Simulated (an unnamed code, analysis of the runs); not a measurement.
# Scatterers in a linear C chain, part 5 of 6

Aim: how strongly do single defects scatter electrons in this chain?

unnamed code; DFT PBEsol, plane waves, PAW; relaxation of a chain's period (the session's first sound run).

So far, conductance of the junction (G₀): step 5 (the open system, 18 atoms, spin collinear, defect OH placed at the side, top …) 1.01; step 7 (transmission between the leads, 16 atoms, spin none, defect one atom moved …) 1.66.

### Step 10. Transmission, 16 atoms, spin collinear, defect one C replaced by Y

This step: DFT PBEsol, plane waves, PAW; transmission of a junction in a chain (unnamed code).

The transmission is computed for this geometry, now with spin, unlike the transmission run before, since moments are present or seeded here.

Input file input.yaml:

```yaml
crystal:
  lattice:
    - [7.5, 0.0, 0.0]
    - [0.0, 7.5, 0.0]
    - [0.0, 0.0, 22.5500740398]
  atoms:
    - { symbol: C, position: [0.5, 0.5, 0.0] }
    - { symbol: C, position: [0.5, 0.5, 0.056812657] }
    - { symbol: C, position: [0.5, 0.5, 0.113625315] }
    - { symbol: C, position: [0.5, 0.5, 0.170437972] }
    - { symbol: C, position: [0.5, 0.5, 0.2281208051] }
    - { symbol: C, position: [0.5, 0.5, 0.2843122872], spin: 0.17 }
    - { symbol: C, position: [0.5, 0.5, 0.3427771737] }
    - { symbol: C, position: [0.5, 0.5, 0.3992602659], spin: 0.13 }
    - { symbol: "Y", position: [0.5, 0.5, 0.5], spin: -0.1 }
    - { symbol: C, position: [0.5, 0.5, 0.6007397341], spin: 0.13 }
    - { symbol: C, position: [0.5, 0.5, 0.6572228263] }
    - { symbol: C, position: [0.5, 0.5, 0.7156877128], spin: 0.17 }
    - { symbol: C, position: [0.5, 0.5, 0.7718791949] }
    - { symbol: C, position: [0.5, 0.5, 0.829562028] }
    - { symbol: C, position: [0.5, 0.5, 0.886374685] }
    - { symbol: C, position: [0.5, 0.5, 0.943187343] }
magnetization:
  spin_polarized: true
kpoints:
  mp_grid: { grid: [1, 1, 6] }
scf:
  occupations: { method: fermi_dirac, width: 0.05 }
hamiltonian:
  xc: pbesol
output:
  transmission:
    e_range: [-2, 2]
    de: 0.035
    kmesh: [1, 1]
    reduced_basis: true
    leads: [[15, 0]]
  dos: { projected: true, e_range: [-4, 3] }
  write_potential: true
  write_density: true
  volumetric_format: npy
```

Run with:

```bash
> dft run input.yaml --threads 4 --pin off --max-ram 8192MiB --backend cpu --events-out ev --progress --plain --runs-dir out
```

Numbers of over 12 decimals in the logs are rounded to 6 here.

Output:

```text
[...]
Crystal: 16 atoms, lattice volume = 1268.442 Å³
Basis set: ecut = 420 eV, 24843 PW (Γ)
Bands: 52, of which v1, the nominal top of the filled ones, is band 36 counted from 1 (35 counted from 0)
Symmetry: 16 space group operations
[...]
k-points: 4 of 6
[...]
Starting moments: Σ|m| = 0.7 μB on 5 of 16 sites
[...]
SCF iter   1: F=—  HF=-7470.206770 eV  |F-HF|=—  |Δ(HF+E_count)|=         —  Δρ=2.75e-2 (↑2.71e-2 ↓2.75e-2)  dr2=8.24e1  dr2_m=2.18e-2  M=0.109 μB ∫|m|=0.146 μB  β_m=0.30  ethr=3.10e-3  ⟨swp⟩=6.6  Hψ=1908  notcnv=0  defer=27
[...]
SCF iter  56: F=-7475.803118 eV  HF=-7475.806834 eV  |F-HF|=3.72e-3  |Δ(HF+E_count)|=   5.80e-4  Δρ=2.19e-4 (↑1.46e-4 ↓2.19e-4)  dr2=6.09e-3  dr2_m=2.20e-4  M=-0.997 μB ∫|m|=1.336 μB  ethr=3.04e-9  ⟨swp⟩=40.2  Hψ=3843  notcnv=0
[...]
iteration 56: the SCF's residuals had fallen too slowly under its mixing. It goes on by minimising its free energy, and can end on another state than longer mixing would; under `scf.algorithm: density_mixing` no SCF does so, but by `scf.convergence.dm_fallback`
SCF iter  57: F=—  HF=-7475.807286 eV  |F-HF|=—  |Δ(HF+E_count)|=   4.52e-4  Δρ=1.22e-4 (↑8.03e-5 ↓1.22e-4)  dr2=1.14e-3  dr2_m=3.41e-5  M=-0.995 μB ∫|m|=1.348 μB  ethr=3.04e-9  ⟨swp⟩=8.6  Hψ=2748  notcnv=0
[...]
SCF iter  64: F=-7475.809471 eV  HF=-7475.809471 eV  |F-HF|=2.93e-9  |Δ(HF+E_count)|=  7.28e-12  Δρ=2.35e-7 (↑2.35e-7 ↓2.06e-7)  dr2=3.70e-9  dr2_m=1.84e-10  M=-1.644 μB ∫|m|=2.298 μB  ethr=5.22e-12  ⟨swp⟩=1.1  Hψ=1339  notcnv=0
SCF 1 converged in 64 iterations: F = -7475.809471 eV  dr2 = 3.70e-9
[...]
transmission: 58 of 348 steps passed
transmission: 87 of 348 steps passed
[...]
transmission: 348 of 348 steps passed
[...]
SCF converged after 64 iterations
Stability not told: the lowest value that the SCF's own minimisation read on its close, 1.5e-1 (residual 1.9e-4), is positive but too near zero to vouch for directions that it does not look along, and a probe of this close did not settle it: no lower mode is shown, and none is ruled out
Magnetization: -1.6443 μB (34.6778 up, 36.3222 down)
Absolute magnetization: 2.2983 μB (∫|ρ↑−ρ↓|, with the PAW one-centre terms)
[...]
Per-site moments (μB) at R_I (Å): [(0.023955, 0.528466), (-0.059472, 0.528466), (0.023042, 0.528466), (-0.060239, 0.528466), (0.019980, 0.522688), (-0.053996, 0.522688), (0.015125, 0.525400), (-0.041539, 0.525400), (-0.085979, 0.937071), (-0.041539, 0.525400), (0.015125, 0.525400), (-0.053996, 0.522688), (0.019980, 0.522688), (-0.060239, 0.528466), (0.023042, 0.528466), (-0.059472, 0.528466)]
Free energy (F): -7475.809471 eV
[...]
Internal energy: -7475.720096 eV  (E = F + TS)
E sigma→0 (E₀):  -7475.764784 eV
Entropy (-TS):   -0.089376 eV (-5.586 meV/atom)
Fermi energy:    -3.200837 eV
[...]
--- Band table (eV; the first three rows and the last of 8) ---
  k-point 0 ↑: bands = [... 32 lower, -4.3090, -4.3090, -3.2785, -3.2785, -2.6565, -1.9086, -1.8186, -1.7178, ... 12 higher]
  k-point 1 ↑: bands = [... 32 lower, -4.3487, -4.3487, -3.2107, -3.2107, -2.6565, -1.9569, -1.9569, -1.9086, ... 12 higher]
  k-point 2 ↑: bands = [... 32 lower, -4.4242, -4.4242, -3.0553, -3.0553, -2.6565, -2.2391, -2.2391, -1.9086, ... 12 higher]
  k-point 3 ↓: bands = [... 32 lower, -4.5816, -4.5816, -3.2575, -3.2575, -3.1890, -2.4754, -2.4754, -2.3276, ... 12 higher]
--- Transmission ---
  basis      : 497 plane waves across, 29 finite elements along
  points     : 1, standing for a mesh of 1 x 1
[...]
filled         : 51.5 meV under the level at which it is neutral
    channels       : 2.000000e0 up, 2.000000e0 down
[...]
junction   : crystal 0 to crystal 0, 0.11 to 21.38 Å
    transmission   : 3.084203e-1 up, 3.580815e-1 down
[...]
conductance    : 4.6326e13 S/m² at 300 K (4.6369e13 on every other energy)
[...]
resistance     : 1.7935e-2 Ω µm² beyond half of each lead's own
```

Run time: 2.8 min. Hardware: 4 threads of Arm Neoverse V2, shared host; peak memory 2.4 GiB; 10 min of CPU time.

This step gave:

```
energy at zero smearing                                       : -7475.7648 eV
total moment                                                  : -1.644 μB
absolute moment                                               : 2.298 μB
transmission at the energy nearest the Fermi level, spin up   : 0.3084
transmission at the energy nearest the Fermi level, spin down : 0.3581
step of the lead's Hamiltonian                                : 66.8 meV
conductance of the junction                                   : 0.3363 G₀
```

Table of transmission by energy, zero at the Fermi level:

| energy (eV) | spin up | spin down |
| --- | --- | --- |
| -2.00 | 0.0732 | 0.0857 |
| -1.90 | 0.0759 | 0.0949 |
| -1.79 | 0.0773 | 0.105 |
| -1.69 | 0.0777 | 0.117 |
| -1.58 | 0.0777 | 0.131 |
| -1.48 | 0.0776 | 0.145 |
| -1.37 | 0.0780 | 0.160 |
| -1.23 | 0.0796 | 0.180 |
| -1.12 | 0.0820 | 0.195 |
| -1.02 | 0.0858 | 0.210 |
| -0.92 | 0.0913 | 0.224 |
| -0.81 | 0.0988 | 0.236 |
| -0.70 | 0.109 | 0.249 |
| -0.60 | 0.122 | 0.260 |
| -0.49 | 0.139 | 0.273 |
| -0.39 | 0.161 | 0.286 |
| -0.28 | 0.189 | 0.301 |
| -0.18 | 0.226 | 0.319 |
| -0.07 | 0.271 | 0.341 |
| -0.01 | 0.308 | 0.358 |
| 0.07 | 0.351 | 0.378 |
| 0.17 | 0.427 | 0.414 |
| 0.28 | 0.519 | 0.460 |
| 0.38 | 0.626 | 0.516 |
| 0.48 | 0.745 | 0.586 |
| 0.59 | 0.874 | 0.673 |
| 0.69 | 1.01 | 0.778 |
| 0.80 | 1.14 | 0.904 |
| 0.91 | 1.26 | 1.05 |
| 1.01 | 1.37 | 1.21 |
| 1.11 | 1.46 | 1.38 |
| 1.22 | 1.54 | 1.54 |
| 1.36 | 1.64 | 1.73 |
| 1.47 | 1.69 | 1.84 |
| 1.57 | 1.74 | 1.91 |
| 1.68 | 1.79 | 1.96 |
| 1.78 | 1.83 | 1.98 |
| 1.89 | 1.86 | 1.99 |
| 1.99 | 1.90 | 2.00 |

Open channels of the lead against energy, zero at the Fermi level:

| energy (eV) | spin up | spin down |
| --- | --- | --- |
| -2.000 | 2 | 2 |
| -1.895 | 2 | 2 |
| -1.790 | 2 | 2 |
| -1.685 | 2 | 2 |
| -1.615 | 2 | 2 |
| -1.510 | 2 | 2 |
| -1.405 | 2 | 2 |
| -1.300 | 2 | 2 |
| -1.195 | 2 | 2 |
| -1.090 | 2 | 2 |
| -0.985 | 2 | 2 |
| -0.915 | 2 | 2 |
| -0.810 | 2 | 2 |
| -0.705 | 2 | 2 |
| -0.600 | 2 | 2 |
| -0.495 | 2 | 2 |
| -0.390 | 2 | 2 |
| -0.285 | 2 | 2 |
| -0.215 | 2 | 2 |
| -0.110 | 2 | 2 |
| -0.005 | 2 | 2 |
| 0.100 | 2 | 2 |
| 0.205 | 2 | 2 |
| 0.310 | 2 | 2 |
| 0.415 | 2 | 2 |
| 0.485 | 2 | 2 |
| 0.590 | 2 | 2 |
| 0.695 | 2 | 2 |
| 0.800 | 2 | 2 |
| 0.905 | 2 | 2 |
| 1.010 | 2 | 2 |
| 1.115 | 2 | 2 |
| 1.185 | 2 | 2 |
| 1.290 | 2 | 2 |
| 1.395 | 2 | 2 |
| 1.500 | 2 | 2 |
| 1.605 | 2 | 2 |
| 1.710 | 2 | 2 |
| 1.815 | 2 | 2 |
| 1.885 | 2 | 2 |

Projected DOS an atom over height of the atomic layer and energy from the Fermi level. Layers: C C C C C C C C Y C C C C C C C (hydrogen named only where alone); broadened by a Gaussian of 0.15 eV, since few k-points sample the long cell.

Ten even steps from '0' (0.00 states/eV) to '9' (6.22 states/eV), each cell a mean:
```
0000000080000000
0000000090000000
0000000090000000
0000000050000000
0000000030000000
0000000040000000
0101000030000101
0000000000000000
0000000000000000
0000000000000000
1010000101000010
1000000101000000
0000000000000000
0000000000000000
0100101101101001
0000100101001000
0000000000000000
1001001303100100
1001001303100100
0000000000000000
0010001000100010
0120011000110021
```
Columns: height of the atomic layer (Å) from 0 to 21.3 (not evenly spaced); rows upwards: energy from the Fermi level (eV) from -3.98 to 1.47.

The conductance is 0.336 G₀, with 2 spin-up and 2 spin-down channels open in the lead. The lead's Hamiltonian steps by 66.8 meV, which the program calls too much for a lead. The largest term of the program's error estimate is 16 %.

### Step 11. Conductance and thermopower from T(E), 16 atoms (run 2)

This step: Landauer integrals over the computed T(E), interpolated linearly between its energies (analysis of the runs above).

Numbers from this step:

- conductance at 300 K, interpolated from T(E): 0.3364 G₀
- thermopower at 300 K: -9.234 μV/K
- Lorenz number over L0: 1.005
- spin polarisation of the transmission: -7.170 %

T(E) held rigid; rough near sharp steps of T(E). Table of conductance at 300 K by shift of the leads' level:

shift of the leads' level (eV), conductance at 300 K (G₀) and a bar:
```
    -1.65       0.10 
    -1.55       0.11 
    -1.45       0.11 
    -1.40       0.12 
    -1.30       0.12 
    -1.20       0.13 #
    -1.10       0.14 #
    -1.05       0.15 #
    -0.95       0.15 #
    -0.85       0.16 #
    -0.75       0.17 #
    -0.65       0.19 #
    -0.60       0.19 ##
    -0.50       0.21 ##
    -0.40       0.22 ##
    -0.30       0.24 ##
    -0.20       0.27 ###
    -0.15       0.28 ###
    -0.05       0.32 ####
     0.05       0.36 ####
     0.15       0.41 #####
     0.20       0.44 ######
     0.30       0.51 #######
     0.40       0.59 ########
     0.50       0.68 ##########
     0.60       0.79 ############
     0.65       0.84 #############
     0.75       0.96 ###############
     0.85       1.08 #################
     0.95       1.21 ###################
     1.05       1.34 #####################
     1.10       1.40 ######################
     1.20       1.52 ########################
     1.30       1.63 ##########################
     1.40       1.72 ###########################
     1.45       1.75 ############################
     1.55       1.82 #############################
     1.65       1.86 ##############################
```

T(E) held rigid; rough near sharp steps of T(E). The thermopower at 300 K by shift of the leads' level:

shift of the leads' level (eV), thermopower at 300 K (μV/K) and a bar from the least value:
```
    -1.65       -4.5 ####################
    -1.55       -4.6 ####################
    -1.40       -4.7 ####################
    -1.30       -4.6 ####################
    -1.20       -4.6 ####################
    -1.10       -4.5 ####################
    -0.95       -4.4 #####################
    -0.85       -4.4 #####################
    -0.75       -4.5 ####################
    -0.65       -4.8 ####################
    -0.50       -5.4 #################
    -0.40       -6.1 ###############
    -0.30       -6.8 #############
    -0.15       -8.0 #########
    -0.05       -8.8 ######
     0.05       -9.6 ####
     0.15      -10.2 ##
     0.30      -10.7 
     0.40      -10.8 
     0.50      -10.6 #
     0.65       -9.9 ###
     0.75       -9.3 #####
     0.85       -8.5 #######
     0.95       -7.8 ##########
     1.10       -6.4 ##############
     1.20       -5.5 #################
     1.30       -4.4 #####################
     1.40       -3.5 ########################
     1.55       -2.2 ############################
     1.65       -1.6 ##############################
```

The two levels move by half the bias each and T(E) is held rigid. The current from the zero-bias T(E) by bias:

| bias (V) | current from the zero-bias T(E) (μA) |
| --- | --- |
| 0.000 | 0 |
| 0.100 | 2.61 |
| 0.200 | 5.24 |
| 0.300 | 7.90 |
| 0.400 | 10.6 |
| 0.500 | 13.4 |
| 0.600 | 16.2 |
| 0.700 | 19.2 |
| 0.800 | 22.3 |
| 0.900 | 25.5 |
| 1.000 | 28.9 |
| 1.100 | 32.4 |
| 1.200 | 36.1 |
| 1.300 | 40.0 |
| 1.400 | 44.0 |
| 1.500 | 48.3 |
| 1.600 | 52.8 |
| 1.700 | 57.5 |
| 1.800 | 62.5 |
| 1.900 | 67.7 |
| 2.000 | 73.1 |

The thermopower is -9.23 μV/K. The Lorenz ratio is 1.00, where the Wiedemann-Franz law gives 1. Moving the level by up to 0.1 eV either way gives -9.9 to -8.4 μV/K.

(Continued in part 6 of 6.)

[Logs are printed without paths, hosts, clocks, repeated set-up lines and the standing remarks that a program may print on its own settings, such as how far it seeks lower states.]

[Hosts, paths, dates, database ids (printed as entryN), source tags and the programs' standing remarks are cut or masked in the printed files.]
